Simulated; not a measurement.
Entries from a set of simulations; values are calculated unless marked as measured.

```xyz
4
Lattice="2.817 0.000 0.000 -1.409 2.440 0.000 0.000 0.000 37.934" Properties=species:S:1:pos:R:3 subject="Tc of Ta-Au-Au-Ta stack of (111) layers from its phonons" method="DFT LDA, scalar-relativistic, plane waves, PAW; PAW set soft_1" program="unnamed code" settings_of_one_run="cutoff 420 eV, 12×12×1 k-mesh, Methfessel-Paxton occupations, smearing width 0.2 eV, 18×18×1 scattering mesh, 3×3×1 q-mesh, PAW set soft 1" cost="9 runs, 40 min in all on 4 threads of Arm Neoverse V1, shared host (the runs of this entry)" notes="Values taken over the cell’s volume include its vacuum. The program’s warnings: symmetry narrowed by fft grid. The resistivity is not converged: the component that moves most changes by 17 % between the two finest meshes at 300 K. No spin–orbit coupling, which matters for Au and Ta. The structure is a hand-built model. By the run’s own test the transition temperature is not converged in the fine mesh. The run’s transport test calls it not converged in the mesh; ρ(300 K) moves by 17 % in the component that moves most. In 3 of the runs shown, the last among them, the self-energy step met imaginary modes and the program fell back to plain Fourier phonons, a sign of a lattice near an instability that the q mesh may not hold. μ* is a typed number, phonons are harmonic, and spin fluctuations are left out; at μ* = 0.13 McMillan’s formula turns 1 % in λ into about 4.1 % in Tc." meshes="q 3×3×1, k 12×12×1, scattering 18×18×1" coupling_constant_lambda="0.564" log_mean_phonon_energy_omega_log="8.77 meV" allen_dynes_tc_at_mu_star_0p1="1.97 K" allen_dynes_tc_at_mu_star_0p13="1.33 K" anisotropic_eliashberg_tc_at_mu_star_0p1="3.09 K" anisotropic_eliashberg_tc_at_mu_star_0p13="2.36 K"
Ta    0.000    0.000    5.499
Au    0.000    1.626    7.805
Au    1.409    0.813   10.261
Ta    0.000    0.000   12.568
```

[Logs are printed without paths, hosts, clocks, repeated set-up lines and the standing remarks that a program may print on its own settings, such as how far it seeks lower states.]

[Hosts, paths, dates, database ids (printed as entryN), source tags and the programs' standing remarks are cut or masked in the printed files.]
